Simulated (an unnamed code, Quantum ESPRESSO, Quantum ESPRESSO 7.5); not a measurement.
**Band edges of 1T-PbClBr, 1 layer under strain**

Wanted: deformation of the bands of 1T-PbClBr, 1 layer, driven from Python.

Program: Quantum ESPRESSO 7.5. Level of theory: plane-wave DFT, PBE, GBRV ultrasoft pseudopotentials (geometry by the unnamed code with PAW datasets; geometry under PBE). Results are calculated unless marked as measured.

## Step 1: The starting structure

The cell holds 3 atoms: 1 Br, 1 Pb and 1 Cl. Its edges and angles: a = 3.500 Å, b = 3.500 Å, c = 17.992 Å, α = 90.0°, β = 90.0°, γ = 120.0°. It derives from PbClBr. Vacuum lies along c.

This sheet is a model structure: its symmetry is held, and its stability is not tested here.

## Step 2: Geometry from the unnamed code

The geometry comes first, from a plane-wave PAW code, so that the later runs on this slab share one structure.

Contents of input.yaml:

```yaml
crystal:
  lattice:
    - [3.499742, 0.0, 0.0]
    - [-1.749871, 3.0308654787, 0.0]
    - [0.0, 0.0, 17.9918058103]
  atoms:
    - { symbol: Br, position: [0.6666666667, 0.3333333333, 0.4168564334] }
    - { symbol: Pb, position: [0.0, 0.0, 0.5084168108] }
    - { symbol: Cl, position: [0.3333333333, 0.6666666667, 0.5831435666] }
kpoints:
  mp_grid: { grid: [12, 12, 1] }
hamiltonian:
  xc: pbe
scf:
  occupations: { method: fermi_dirac, width: 0.05 }
  convergence: { dr2_threshold: 1.0e-08 }
efield:
  axis: 3
  dipole_correction: true
  ramp_position: 0.97
  ramp_width: 0.04
relax:
  f_tol: 0.01
  cell: { fix: [c, alpha, beta] }
output:
  write_potential: true
  write_density: true
  volumetric_format: npy
```

Run with:

```console
dft run input.yaml --threads 2 --pin off --max-ram 4096MiB --backend cpu --events-out ev --progress --plain --runs-dir out
```

Numbers of over 12 decimals in the logs are rounded to 6 here.

Log:

```text
Warning: relax.cell: scf.convergence.dr2_threshold = 1e-8 eV is looser than the 3e-10 eV advised for a relaxation that steers and ends on the stress (1e-10 eV for each atom of the cell: 3). What an SCF threshold leaves in a stress goes as its square root, and in the free energy as the threshold itself, and one threshold admits the most on a small cell: [figures from the program's tests cut] Set scf.convergence.dr2_threshold to 3e-10 eV or tighter. The threshold is an SCF's pass mark: one that does not reach it within its budget of iterations ends unconverged, or closes short of it on a stop that the run arms, and scf.convergence.dr2_threshold's page says what that costs each kind of run
Engine: dft, aarch64-unknown-linux-gnu
Pseudopotentials: kind: paw
Pseudopotential: Br, paw, valence charge 7, recommended cutoff 420 eV (normal), Br.paw
Pseudopotential: Pb, paw, valence charge 14, recommended cutoff 420 eV (normal), Pb.paw
Pseudopotential: Cl, paw, valence charge 7, recommended cutoff 420 eV (normal), Cl.paw
Functional definition: PBE
  parameter kappa = 0.804
  parameter beta = 0.066725
  exchange = pbe_x(kappa = kappa, mu = beta*pi^2/3)
  correlation = pbe_c(beta = beta)
Crystal: 3 atoms, lattice volume = 190.844 Å³
Basis set: ecut = 420 eV, 3715 PW (Γ), exchange–correlation on 48×48×250 points (8 copies of the dense FFT grid, shifted against one another)
Bands: 18, of which v1, the nominal top of the filled ones, is band 14 counted from 1 (13 counted from 0)
Symmetry: 6 space group operations
Space group: P3m1 (ITA 156), of the structure as read, at distance tolerance 5.8e-5 Å
k-points: 19 of 144 (time reversal used)
Non-local potential: Br, projectors of the file, l = 0: 2, l = 1: 2, l = 2: 2
Non-local potential: Pb, projectors of the file, l = 0: 2, l = 1: 2, l = 2: 2, l = 3: 2
Non-local potential: Cl, projectors of the file, l = 0: 2, l = 1: 2, l = 2: 2
PAW form: soft (Blöchl's): semilocal exchange-correlation on the pseudo side does not see the compensation charge
PAW one-centre angular grid: Br, 110 points (default); XC on 64 Gauss nodes
PAW one-centre angular grid: Pb, 590 points (default); XC on 64 Gauss nodes
PAW one-centre angular grid: Cl, 110 points (default); XC on 64 Gauss nodes
Initial density: superposition of atomic densities (neutral atoms: chi_scale 0, normalization atom), corrected by the library's trained network
Initial wavefunctions: pseudopotential atomic-orbital guess
Functional: x = pbe(κ = 0.804, μ = 0.219515), c = pbe(β = 0.066725)
SCF iter   1: F=—  HF=-15767.364440 eV  |F-HF|=—  |Δ(HF+E_count)|=         —  Δρ=2.28e-3  dr2=1.81e-2  ethr=1.77e-3  p=0.004 e·Å  D=3.39e-3 V/Å  ΔV_dip=-0.06 eV  dr2_dipole=1.39e-4  V_vac-E_F(+/−)=3.60/3.66 eV  ⟨swp⟩=10.9  Hψ=2836  notcnv=0
efield: sawtooth ramp at fractional position 0.9700 (set: `efield.ramp_position`, or a place that a band, a saddle search or an elastic batch's reference lends), width 0.0400; the density the first Hamiltonian is built on has a dipole p = 0.004 e·Å; the dipole correction subtracts the counter field D = 3.39e-3 V/Å, which shifts the + side's vacuum level by -0.06 eV against the − side's; the planar-averaged density in the ramp window peaks in size at 2.7e-5 e/Å³
preconditioner: auto → none  [insulator: Δε(μ)=2.136 eV  Ē_g=15.565 eV  σ=0.050 eV  W_gap=1.00  n_scr=10 (ndim 8)  ℏωp=14.2 eV  f_vac=0.640  D(μ)=0.00/eV (n_scr^D=0)  ε∞_Penn≈1.8]
SCF iter   2: F=—  HF=-15767.366285 eV  |F-HF|=—  |Δ(HF+E_count)|=   1.85e-3  Δρ=1.81e-3  dr2=3.61e-2  ethr=6.45e-5  p=-0.005 e·Å  D=-4.73e-3 V/Å  ΔV_dip=0.09 eV  dr2_dipole=1.19e-2  V_vac-E_F(+/−)=3.58/3.50 eV  ⟨swp⟩=3.1  Hψ=911  notcnv=0
SCF iter   3: F=—  HF=-15767.365394 eV  |F-HF|=—  |Δ(HF+E_count)|=   8.90e-4  Δρ=1.59e-3  dr2=3.11e-2  ethr=6.45e-5  p=0.032 e·Å  D=3.04e-2 V/Å  ΔV_dip=-0.55 eV  dr2_dipole=7.85e-3  V_vac-E_F(+/−)=3.28/3.83 eV  ⟨swp⟩=3.6  Hψ=807  notcnv=0
SCF iter   4: F=—  HF=-15767.361608 eV  |F-HF|=—  |Δ(HF+E_count)|=   3.79e-3  Δρ=6.84e-4  dr2=4.37e-3  ethr=6.45e-5  p=0.024 e·Å  D=2.25e-2 V/Å  ΔV_dip=-0.40 eV  dr2_dipole=9.16e-4  V_vac-E_F(+/−)=3.35/3.76 eV  ⟨swp⟩=2.4  Hψ=485  notcnv=0
SCF iter   5: F=—  HF=-15767.361241 eV  |F-HF|=—  |Δ(HF+E_count)|=   3.68e-4  Δρ=2.10e-4  dr2=3.07e-4  ethr=1.56e-5  p=0.022 e·Å  D=2.10e-2 V/Å  ΔV_dip=-0.38 eV  dr2_dipole=3.83e-5  V_vac-E_F(+/−)=3.34/3.71 eV  ⟨swp⟩=2.1  Hψ=442  notcnv=0
SCF iter   6: F=—  HF=-15767.361237 eV  |F-HF|=—  |Δ(HF+E_count)|=   3.41e-6  Δρ=3.84e-5  dr2=3.73e-6  ethr=1.10e-6  p=0.022 e·Å  D=2.10e-2 V/Å  ΔV_dip=-0.38 eV  dr2_dipole=8.27e-8  V_vac-E_F(+/−)=3.34/3.72 eV  ⟨swp⟩=2.4  Hψ=590  notcnv=0
SCF iter   7: F=—  HF=-15767.361223 eV  |F-HF|=—  |Δ(HF+E_count)|=   1.41e-5  Δρ=1.28e-5  dr2=2.47e-7  ethr=1.33e-8  p=0.022 e·Å  D=2.11e-2 V/Å  ΔV_dip=-0.38 eV  dr2_dipole=4.19e-10  V_vac-E_F(+/−)=3.34/3.72 eV  ⟨swp⟩=2.3  Hψ=642  notcnv=0
SCF iter   8: F=—  HF=-15767.361224 eV  |F-HF|=—  |Δ(HF+E_count)|=   3.62e-7  Δρ=3.02e-6  dr2=1.84e-8  ethr=8.82e-10  p=0.022 e·Å  D=2.11e-2 V/Å  ΔV_dip=-0.38 eV  dr2_dipole=1.43e-9  V_vac-E_F(+/−)=3.34/3.72 eV  ⟨swp⟩=2.3  Hψ=614  notcnv=0
SCF iter   9: F=-15767.361224 eV  HF=-15767.361224 eV  |F-HF|=1.23e-9  |Δ(HF+E_count)|=   6.72e-9  Δρ=1.05e-6  dr2=1.39e-9  ethr=3.57e-11  p=0.022 e·Å  D=2.11e-2 V/Å  ΔV_dip=-0.38 eV  dr2_dipole=8.00e-11  V_vac-E_F(+/−)=3.34/3.72 eV  ⟨swp⟩=10.2  Hψ=2691  notcnv=0
SCF 1 converged in 9 iterations: F = -15767.361224 eV  dr2 = 1.39e-9
  greatest PAW one-centre occupation: 0.985 electrons in one spin orbital (limit 2), on the Pb atom at site 1 (counted from 0), in its partial waves of l = 2
relax step   1: F+E_penalty+E_count = -15767.36122361 eV  Δ(F+E_penalty+E_count) = +0.000e0 eV  max|allowed force component| = 6.871e0 eV/Å  Δτ_max = 0.0000 Å  P = +17.855 GPa  Ω = 190.844 Å³  fix = [c, alpha, beta]  reactions: c +15.877 GPa  (9 SCF iters, accepted)
Crystal: 3 atoms, lattice volume = 199.324 Å³
Basis set: ecut = 420 eV, 3823 PW (Γ), exchange–correlation on 48×48×250 points (8 copies of the dense FFT grid, shifted against one another)
Initial density: handed on by an earlier stage of this run
Initial wavefunctions: those handed on with the density
iter 1 solved again at ethr=5.73e-4 eV; its pass at ethr=3.10e-3 eV (dr2=1.60e-1 eV) is discarded
SCF iter   1: F=—  HF=-15769.980021 eV  |F-HF|=—  |Δ(HF+E_count)|=         —  Δρ=4.74e-3  dr2=1.58e-1  ethr=5.73e-4  p=0.023 e·Å  D=2.11e-2 V/Å  ΔV_dip=-0.38 eV  dr2_dipole=5.66e-4  V_vac-E_F(+/−)=3.82/4.20 eV  ⟨swp⟩=1.5  Hψ=2691  notcnv=0
[...]
relax step   7: F+E_penalty+E_count = -15772.10946790 eV  Δ(F+E_penalty+E_count) = -4.341e-4 eV  max|allowed force component| = 2.489e-2 eV/Å  Δτ_max = 0.0054 Å  P = -0.050 GPa  Ω = 282.977 Å³  energy of the carried Pulay correction = -3.940e-3 eV  fix = [c, alpha, beta]  reactions: c -0.108 GPa  (6 SCF iters, accepted)
relax step   8: F+E_penalty+E_count = -15772.10956813 eV  Δ(F+E_penalty+E_count) = -1.002e-4 eV  max|allowed force component| = 2.798e-3 eV/Å  Δτ_max = 0.0057 Å  P = -0.025 GPa  Ω = 283.083 Å³  energy of the carried Pulay correction = -3.944e-3 eV  fix = [c, alpha, beta]  reactions: c -0.076 GPa  (6 SCF iters, accepted)
relax step   9: F+E_penalty+E_count = -15772.17436561 eV  Δ(F+E_penalty+E_count) = -6.480e-2 eV  max|allowed force component| = 3.314e-3 eV/Å  Δτ_max = 0.0000 Å  P = +0.344 GPa  Ω = 283.083 Å³  fix = [c, alpha, beta]  reactions: c -0.004 GPa  stress off target by 5.18e-1 GPa on what of the cell is left free  SCF on the basis re-selected at this cell (its energy is not comparable with the rows above)  (6 SCF iters)
relax step  10: F+E_penalty+E_count = -15772.20313347 eV  Δ(F+E_penalty+E_count) = -2.877e-2 eV  max|allowed force component| = 7.804e-3 eV/Å  Δτ_max = 0.0563 Å  P = +0.154 GPa  Ω = 295.476 Å³  energy of the carried Pulay correction = -3.263e-4 eV  fix = [c, alpha, beta]  reactions: c -0.005 GPa  (8 SCF iters, accepted)
relax step  11: F+E_penalty+E_count = -15772.21142696 eV  Δ(F+E_penalty+E_count) = -8.293e-3 eV  max|allowed force component| = 2.636e-2 eV/Å  Δτ_max = 0.0569 Å  P = -0.031 GPa  Ω = 308.170 Å³  energy of the carried Pulay correction = -6.739e-4 eV  fix = [c, alpha, beta]  reactions: c -0.025 GPa  (7 SCF iters, accepted)
relax step  12: F+E_penalty+E_count = -15772.21157614 eV  Δ(F+E_penalty+E_count) = -1.492e-4 eV  max|allowed force component| = 3.529e-3 eV/Å  Δτ_max = 0.0021 Å  P = -0.003 GPa  Ω = 307.476 Å³  energy of the carried Pulay correction = -6.546e-4 eV  fix = [c, alpha, beta]  reactions: c -0.003 GPa  (5 SCF iters, accepted)
iter 1 solved again at ethr=3.20e-7 eV; its pass at ethr=3.10e-3 eV (dr2=8.95e-5 eV) is discarded
SCF iter   1: F=—  HF=-15772.212045 eV  |F-HF|=—  |Δ(HF+E_count)|=         —  Δρ=4.70e-5  dr2=1.29e-6  ethr=3.20e-7  p=-0.005 e·Å  D=-2.69e-3 V/Å  ΔV_dip=0.05 eV  dr2_dipole=8.43e-11  V_vac-E_F(+/−)=5.68/5.63 eV  ⟨swp⟩=3.7  Hψ=3332  notcnv=0
efield: sawtooth ramp at fractional position 0.9700 (set: `efield.ramp_position`, or a place that a band, a saddle search or an elastic batch's reference lends), width 0.0400; the density the first Hamiltonian is built on has a dipole p = -0.005 e·Å; the dipole correction subtracts the counter field D = -2.69e-3 V/Å, which shifts the + side's vacuum level by +0.05 eV against the − side's; the planar-averaged density in the ramp window peaks in size at 2.3e-7 e/Å³
preconditioner: auto → Resta (q_TF=auto, 1.830 Å⁻¹)  ε∞=1.7  [insulator: Δε(μ)=2.915 eV  Ē_g=13.785 eV  σ=0.050 eV  W_gap=1.00  n_scr=40 (ndim 8)  ℏωp=11.2 eV  f_vac=0.651  D(μ)=0.00/eV (n_scr^D=0)  ε∞_Penn≈1.7  vacuum switching on, ρ_ref=1.4e-2 e/Å³]
SCF iter   2: F=—  HF=-15772.212123 eV  |F-HF|=—  |Δ(HF+E_count)|=   7.82e-5  Δρ=2.25e-5  dr2=2.42e-7  ethr=4.61e-9  p=-0.005 e·Å  D=-2.68e-3 V/Å  ΔV_dip=0.05 eV  dr2_dipole=8.50e-11  V_vac-E_F(+/−)=5.68/5.63 eV  ⟨swp⟩=2.2  Hψ=610  notcnv=0
SCF iter   3: F=—  HF=-15772.212145 eV  |F-HF|=—  |Δ(HF+E_count)|=   2.23e-5  Δρ=3.86e-6  dr2=1.18e-8  ethr=8.65e-10  p=-0.005 e·Å  D=-2.68e-3 V/Å  ΔV_dip=0.05 eV  dr2_dipole=3.82e-10  V_vac-E_F(+/−)=5.68/5.63 eV  ⟨swp⟩=3.0  Hψ=608  notcnv=0
SCF iter   4: F=-15772.212147 eV  HF=-15772.212147 eV  |F-HF|=1.26e-8  |Δ(HF+E_count)|=   1.49e-6  Δρ=1.01e-6  dr2=9.75e-9  ethr=3.57e-11  p=-0.005 e·Å  D=-2.69e-3 V/Å  ΔV_dip=0.05 eV  dr2_dipole=1.87e-9  V_vac-E_F(+/−)=5.68/5.63 eV  ⟨swp⟩=12.7  Hψ=2829  notcnv=0
SCF 13 converged in 4 iterations: F = -15772.212147 eV  dr2 = 9.75e-9
relax step  13: F+E_penalty+E_count = -15772.21214692 eV  Δ(F+E_penalty+E_count) = -5.708e-4 eV  max|allowed force component| = 3.560e-3 eV/Å  Δτ_max = 0.0000 Å  P = -0.004 GPa  Ω = 307.476 Å³  fix = [c, alpha, beta]  reactions: c -0.004 GPa  stress off target by 3.78e-3 GPa on what of the cell is left free  SCF on the basis re-selected at this cell (its energy is not comparable with the rows above)  (4 SCF iters)
basis re-selected at this cell: Δ(F+E_penalty+E_count) = -5.708e-4 eV, ΔP = -0.001 GPa vs the last step (what re-selecting the basis moved, of the pressure what is left beyond the Pulay correction that the steps carried, after the strain that the cell walked since its last selection, with what the two solves' SCF thresholds leave and, on support functions, any second-order correction that the steps lacked; it is no m [...]
WARN: The output density's exchange-correlation potential varies sharply where the density is thin. Do not read a vacuum level from v_tot or v_xc, or from such a field of the output density. On a cell that repeats whose density bears no net charge and no dipole along the vacuum's axis use v_es (v_loc + v_h of the components); under efield.dipole_correction with no amplitude use v_es + v_field, which holds any externa [...]
SCF converged after 4 iterations
Free energy (F): -15772.212147 eV
Harris-Foulkes:  -15772.212147 eV  (|F-HF|=1.26e-8)
Internal energy: -15772.212147 eV  (E = F + TS)
E sigma→0 (E₀):  -15772.212147 eV
Fermi energy:    -2.366361 eV
Dipole field:    D = -0.002641 V/Å  (p = -0.004488 e·Å, saw-weighted, corrected)
Work function:   Φ+ = 5.6800 eV   Φ− = 5.6325 eV
Levels:          The Fermi level and band energies are counted from a zero that moves with the ramp; work functions are not
--- Per-component energies (eV) ---
  E_band       = -345.442661
  E_kinetic    = 578.688448
  E_local      = -8960.172061  (includes V_loc(G=0)·N_el)
  E_nonlocal   = 448.639883
  E_hartree    = 4140.725920
  E_xc         = -592.002531
  E_vxc        = -357.066011  (∫ρ·V_xc dr)
  E_paw        = -13307.923833  (= ΣΔE_a)
  E_vpaw       = -337.003861  (= ΣTr[D̂ρ^β])
  E_aug_tail   = 0.000138  (compensation charges beyond the density's cutoff)
  E_efield     = 0.000006  (sawtooth field / dipole correction)
  E_vefield    = 0.018579  (∫n·V_field dr)
  E_ewald      = 1919.831884
  E_smearing   = -0.000000  (= −TS)
  E_closure    = -0.000000  (closes the sum)
  Σ components = -15772.212147   (vs F -15772.212147, Δ=0.00e0)
--- Forces (eV/Å), atoms counted from 1 ---
  atom   1  Br     0.00000000     0.00000000     0.00356173
  atom   2  Pb     0.00000000     0.00000000    -0.00303449
  atom   3  Cl     0.00000000    -0.00000000    -0.00052159
  max |Σ_I F_I| component: 5.65e-6 eV/Å
--- Stress (GPa, compression-positive) ---
       -0.003779       0.000000       0.000000
       -0.000000      -0.003779      -0.000000
        0.000000      -0.000000      -0.003570
  P = ⅓ Tr σ = -0.0037 GPa (-0.037 kbar)
--- Band table (eV; the first three rows and the last of 19) ---
  k-point 0: bands = [... 10 lower, -4.8995, -4.6789, -4.6789, -4.3473, -0.9733, 0.6541, 0.6541, 2.6272]
  k-point 1: bands = [... 10 lower, -4.9021, -4.8002, -4.6834, -4.2370, -0.8069, 0.5476, 0.7154, 2.7679]
  k-point 2: bands = [... 10 lower, -5.0963, -4.8282, -4.6980, -4.0926, -0.4590, 0.4570, 0.8733, 3.0527]
  k-point 18: bands = [... 10 lower, -5.9049, -4.8744, -4.7513, -3.8887, 0.8994, 1.0372, 1.2208, 4.5060]
--- Relaxed structure (11 steps of the walk, 11 accepted, 2 SCFs on fresh bases) ---
  F+E_penalty+E_count = -15772.21214692 eV   max|allowed force component| = 3.560e-3 eV/Å   (the final SCF, on the basis selected at the relaxed cell)
  cell:  # Å, volume = 307.4757 Å³
    - [4.442247, 0.0, 0]
    - [-2.221123, 3.847099, 0]
    - [0, 0, 17.9918058103]
  atoms:
    - { symbol: Br, position: [0.666667, 0.333333, 0.412978] }
    - { symbol: Pb, position: [0, 0, 0.507396] }
    - { symbol: Cl, position: [0.333333, 0.666667, 0.588043] }
```

Run time: 41 s. Hardware: 2 threads of Arm Neoverse V2, shared host; peak memory 0.57 GiB.

Relaxation path:

| step | energy less that of the first step (eV) | largest force component (eV/Å) | pressure (GPa) | volume (Å³) |
| --- | --- | --- | --- | --- |
| 1 | 0.0000 | 6.8708 | 17.85 | 190.84 |
| 2 | -2.5808 | 3.8161 | 9.88 | 199.32 |
| 3 | -4.0141 | 1.2144 | 4.10 | 219.11 |
| 4 | -4.4732 | 0.3900 | 1.90 | 239.76 |
| 5 | -4.6826 | 0.0445 | 0.70 | 261.07 |
| 6 | -4.7478 | 0.0533 | -0.10 | 283.27 |
| 7 | -4.7482 | 0.0249 | -0.05 | 282.98 |
| 8 | -4.7483 | 0.0028 | -0.02 | 283.08 |
| 9* | -4.8131 | 0.0033 | 0.34 | 283.08 |
| 10 | -4.8419 | 0.0078 | 0.15 | 295.48 |
| 11 | -4.8502 | 0.0264 | -0.03 | 308.17 |
| 12 | -4.8504 | 0.0035 | 0.00 | 307.48 |
| 13* | -4.8509 | 0.0036 | 0.00 | 307.48 |

Relaxation steps marked * repeat the geometry before them on a plane-wave basis chosen anew for their cell, so energy and pressure can jump there.

Forces are held to the 6 operations that the run works with; a distortion that breaks them can't arise in this run.

| cell as run | before | after | change |
| --- | --- | --- | --- |
| a (Å) | 3.500 | 4.442 | +26.9 % |
| b (Å) | 3.500 | 4.442 | +26.9 % |

The atoms that moved most (Å, along periodic axes as changes of fractional coordinates times the final cell, across vacuum about the mean position):

| atom | dx | dy | dz | length |
| --- | --- | --- | --- | --- |
| Cl3 | 0.000 | 0.000 | 0.088 | 0.088 |
| Br1 | 0.000 | 0.000 | -0.070 | 0.070 |
| Pb2 | 0.000 | 0.000 | -0.018 | 0.018 |

The relaxed structure:

```
Br Pb Cl
1.0
     4.44225    0.00000    0.00000
    -2.22112    3.84710    0.00000
     0.00000    0.00000   17.99181
Br Pb Cl
1 1 1
Direct
  0.66667 0.33333 0.41298
  0.00000 0.00000 0.50740
  0.33333 0.66667 0.58804
```

Numbers from this step:

| Item | Value |
| --- | --- |
| free energy | -15772.2121 eV |
| Fermi energy | -2.366 eV |
| gap by band count | 2.915 eV |
| symmetry operations | 6 |
| dipole along the normal | -0.004488 e·Å |
| vacuum level at the upper face over a Fermi level inside the gap | 5.680 eV |
| vacuum level at the lower face over a Fermi level inside the gap | 5.632 eV |

(Continued in part 2 of 2.)

[Logs are printed without paths, hosts, clocks, repeated set-up lines and the standing remarks that a program may print on its own settings, such as how far it seeks lower states.]

[Hosts, paths, dates, database ids (printed as entryN), source tags and the programs' standing remarks are cut or masked in the printed files.]

[Maps of the electrostatic potential energy from the unnamed code leave out the sawtooth potential of an applied field or a dipole correction, so their vacuum need not be flat; planar profiles and work functions include it.]
